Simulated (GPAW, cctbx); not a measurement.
# How far are the atoms of AgPt3 from free atoms?

Question: by how much does bonding change the X-ray structure factors of AgPt3, how firmly does DFT give the change, and what does a routine refinement make of it?

The structure was built from the Cu3Au structure type, with a starting volume within about 10 % of a database entry's, and then relaxed; it need not be the stable form. All numbers below are calculated.

**1. Relax the structure**

The density hangs on the geometry, so cell and atoms are relaxed first, with the symmetry held. The cutoff is set higher than for the density because stress converges slowly with plane waves.

Settings: GPAW 26.7.0, PBE, 570 eV, 5×5×5 k-points, Fermi–Dirac width 0.1 eV, BFGS to 0.03 eV/Å.

```text
cell
1.0
     3.902841863    0.000000000    0.000000000
     0.000000000    3.902841863    0.000000000
     0.000000000    0.000000000    3.902841863
Ag Pt
1 3
Direct
0.000000000 0.000000000 0.000000000
0.000000000 0.500000000 0.500000000
0.500000000 0.000000000 0.500000000
0.500000000 0.500000000 0.000000000
```

```console
$ OMP_NUM_THREADS=1 mpirun -n 4 gpaw python run.py > gpaw.log
```

```text
BFGS:    0      -21.818324        1.725449
BFGS:    1      -21.929137        1.267834
BFGS:    2      -22.070193        0.134850
BFGS:    3      -22.072098        0.012899
cell  4.0027 4.0027 4.0027  90.00 90.00 90.00
volume 64.130 A^3, largest force 0.000 eV/A, largest stress 0.13 GPa
```

After 3 steps the volume has changed by +7.9 % and the energy by -0.254 eV; the largest stress left is 0.13 GPa. It took 43 s on 4 cores of Arm Neoverse N1 (shared host), peak memory 0.74 GiB.

Relaxed structure: Pm-3m (no. 221), a = 4.0027 Å, b = 4.0027 Å, c = 4.0027 Å, α = 90.00°, β = 90.00°, γ = 90.00°.

| atom | mult. | x | y | z |
| --- | --- | --- | --- | --- |
| Pt1 | 3 | 0 | 1/2 | 1/2 |
| Ag1 | 1 | 0 | 0 | 0 |

**2. Density and charge transfer**

X-rays see the whole electron density, so the PAW density is rebuilt with its core regions. Subtracting spherical free atoms from the same code cancels the cores and leaves the deformation density Δρ, the part due to bonding.

Settings: PBE, 450 eV, 6×6×6 k-points, Fermi–Dirac width 0.1 eV; primitive cell of 4 atoms.

```console
$ OMP_NUM_THREADS=1 mpirun -n 4 gpaw python run.py > gpaw.log
```

```text
|iter:   1|       0s |  -23.404790 | +0.14 |       |
|iter:   2|       1s |  -23.139990 | -2.11 | -1.24 |
|iter:   3|       2s |  -22.225169 | -1.31 | -1.27 |
...
|iter:   8|       6s |  -21.993831c| -5.17 | -3.55 |
|iter:   9|       7s |  -21.993834c| -6.81 | -4.53c|
|iter:  10|       8s |  -21.993834c| -7.65c| -4.76c|
```

```text
grid (40, 40, 40)  electrons 281.000  moved by bonding 1.047 e
deformation density beyond 0.5 A of the nuclei: max 0.193, min -0.237 e/A^3
atom        x       y       z   Voronoi charge  moment
Pt1    0.0000  0.5000  0.5000     -0.024       0.00
Pt2    0.5000  0.0000  0.5000     -0.024       0.00
Pt3    0.5000  0.5000  0.0000     -0.024       0.00
Ag4    0.0000  0.0000  0.0000      0.073       0.00
mean inner potential of superposed free atoms 30.664 V
total magnetic moment 0.000 muB
```

Deformation density in a plane through the shortest contact of the Pt atom at the origin, in 0.01 e/Å³ (clipped at ±99); x from -1.6 to 4.4 Å, y from 2.4 down to -2.4 Å:

```text
  3   2  -2  -1 -13  13  -1   3   3  -1  13 -13  -1  -2   2   3
  2   2   0  -3  -9  -1   0   2   2   0  -1  -9  -3   0   2   2
  1   2   2   3   3   3   2   2   2   2   3   3   3   2   2   1
  1   2   2   2   2   2   2   2   2   2   2   2   2   2   2   1
  2   2   0  -3 -10  -1   0   2   2   0  -1 -10  -3   0   2   2
  3   2  -3   0   .  15  -1   3   3  -1  15   .   0  -3   2   3
  3   2 -10   .   .   . -10   2   2 -10   .   .   . -10   2   3
  3   2  -1  16   .   0  -3   3   3  -3   0   .  16  -1   2   3
  2   2   0  -1 -10  -2   0   2   2   0  -2 -10  -1   0   2   2
  2   2   2   2   2   2   2   2   2   2   2   2   2   2   2   2
  2   2   2   3   3   3   2   1   1   2   3   3   3   2   2   2
  2   2   0  -1  -9  -2   0   2   2   0  -2  -9  -1   0   2   2
  3   2   0  13 -14   0  -2   3   3  -2   0 -14  13   0   2   3
```

Atoms in or within 0.15 Å of the plane: Pt (0.0, 0.0), Pt (2.8, 0.0) Å. Dots mark points within about 0.45 Å of a nucleus; large values next to them are atomic features.

Pt gains most (-0.02 e) and Ag loses most (+0.07 e), as electronegativity suggests. Along the shortest contact from the Pt atom at the map's origin, Pt–Pt at 2.83 Å, Δρ is +0.05 e/Å³ at the midpoint: little piles up between the atoms, as is usual in a metallic crystal, which this run finds. At the midpoints of other shortest contacts it is +0.03 (Pt–Ag, 2.83 Å) e/Å³. Point values carry grid noise of about 0.01 e/Å³. The run needed 10 iterations, 17 s.

**3. From the density to structure factors**

The Fourier components of Δρ, added to those of the free atoms, give the static X-ray structure factors; the Mott–Bethe relation turns them into the Fourier components V of the potential that fast electrons feel.

```text
static structure factors of the conventional cell: F in electrons, V (Mott-Bethe) in volts
   h  k  l      d  |F| table  |F| free   |F| DFT   change   |V| free  |V| DFT  change %
   0  1  0  4.0027    29.699    29.660    29.696    0.036     1.534    1.493     -2.7
   0  1  1  2.8303    28.613    28.638    28.663    0.026     1.353    1.338     -1.1
   1  1  1  2.3110   232.069   231.876   231.286   -0.590    18.751   18.976      1.2
   0  2  0  2.0013   222.228   222.008   221.525   -0.483    16.888   17.026      0.8
   0  2  1  1.7901    26.584    26.563    26.570    0.008     1.016    1.015     -0.2
   1  2  1  1.6341    26.076    26.033    25.972   -0.060     0.948    0.960      1.2
   0  2  2  1.4152   194.483   194.297   194.314    0.017    12.411   12.408     -0.0
   1  2  2  1.3342    24.716    24.659    24.619   -0.041     0.807    0.812      0.6
   0  3  0  1.3342    24.716    24.659    24.553   -0.106     0.807    0.820      1.7
   0  3  1  1.2658    24.301    24.249    24.276    0.027     0.773    0.770     -0.4
   1  3  1  1.2069   180.243   180.216   180.369    0.153    10.492   10.476     -0.2
   2  2  2  1.1555   176.264   176.282   176.361    0.079     9.993    9.985     -0.1
   0  3  2  1.1101    23.146    23.109    23.084   -0.025     0.695    0.697      0.3
   1  3  2  1.0698    22.788    22.753    22.772    0.019     0.675    0.673     -0.2
```

The largest X-ray change is -0.59 e on 111, 0.3 % of |F|. For electrons V goes as (Z − F)/g², so a change of F counts against Z − F, which is small at low angle and wherever the atoms' terms cancel: |V| of 010 moves by -2.7 % (1.53 to 1.49 V) against +0.1 % in |F|. The tabulated Hartree–Fock atoms differ from the free DFT atoms by up to 0.22 e, so the choice of reference atom matters too.

**4. Which functional?**

The same geometry is run with other functionals, to see whether the bonding signal is larger than the spread between approximations. Free atoms are LDA for LDA and PBE otherwise; meta-GGAs and hybrids keep PBE cores. Any other changed setting is in the row's label.

| run | ΔF 111 (e) | ΔF 020 (e) | ΔF 131 (e) | q(Pt) (e) | moved (e) | time |
| --- | --- | --- | --- | --- | --- | --- |
| PBE | -0.590 | -0.483 | +0.153 | -0.024 | 1.047 | 17 s |
| LDA | -0.600 | -0.500 | +0.140 | -0.023 | 1.034 | 16 s |
| SCAN | -0.567 | -0.506 | +0.151 | -0.039 | 1.105 | 29 s |

At the base's settings ΔF(111) spans -0.600 to -0.567 e, a spread of 6 % of the PBE value; over the three listed reflections the spread is at most 8 %, so sign and size hold across the functionals. Times are from shared hosts.

**5. Refining ordinary atoms against data with bonding**

Routine crystallography fits spherical atoms. To see the bias, intensities are simulated from tabulated atoms plus the DFT change ΔF, so that bonding alone can misfit (4168 reflections of the full sphere, merged to the counts below, to 0.4 Å, 1 % proportional noise plus counting noise, assumed isotropic U as listed, Δρ smeared by the mean U) and refined with cctbx over different ranges.

```
                    range  data      R1  GooF  U Pt1 (true 0.0051)  U Ag1 (true 0.0062)  largest shift (Å)  Δρ max, min (e/Å³)
                 all data   142  0.0025  0.94               0.0051               0.0062             0.0000         0.73, -0.35
 low resolution, d > 0.84    23  0.0014  0.64               0.0051               0.0061             0.0000         0.22, -0.09
     high order, d < 0.75   112  0.0031  0.98               0.0051               0.0062             0.0000         0.62, -0.31
occupancies free, d > 0.7    34  0.0017  0.82               0.0051               0.0064             0.0000         0.22, -0.14
```

With all data GooF is 0.94, so at this noise the bonding hardly shows; the top residual peak lies 0.77 Å from Pt and 2.35 Å from Pt. No U is off by more than 3 s.u. at low resolution. Symmetry fixes every coordinate, so the shifts are zero by construction. With Pt1 held at 1 and the scale free, the other occupancies refine to Ag1 1.004(0.002), within three s.u. of full.

**6. Answer**

Bonding moves 1.05 e in the primitive cell of AgPt3 and changes the structure factors of the conventional cell in the table above by at most 0.59 e (111, 0.3 %), and among reflections above 2 % of the strongest by up to 0.4 % (030). The shortest bond, Pt–Pt, has Δρ = +0.05 e/Å³ at its midpoint, with no localised bond charge. At the base's settings ΔF(111) spans -0.600 to -0.567 e, a spread of 6 % of the PBE value; over the three listed reflections the spread is at most 8 %, so sign and size hold across the functionals. With all data GooF is 0.94, so at this noise the bonding hardly shows. Limits: static density, frozen cores, no spin–orbit coupling.

[Outputs are excerpts: Python notices, other lines and further rows are left out; steps that failed or that the build refused (PBEsol, TPSS) are not shown.]

[Logs are printed without paths, hosts, clocks, repeated set-up lines and the standing remarks that a program may print on its own settings, such as how far it seeks lower states.]
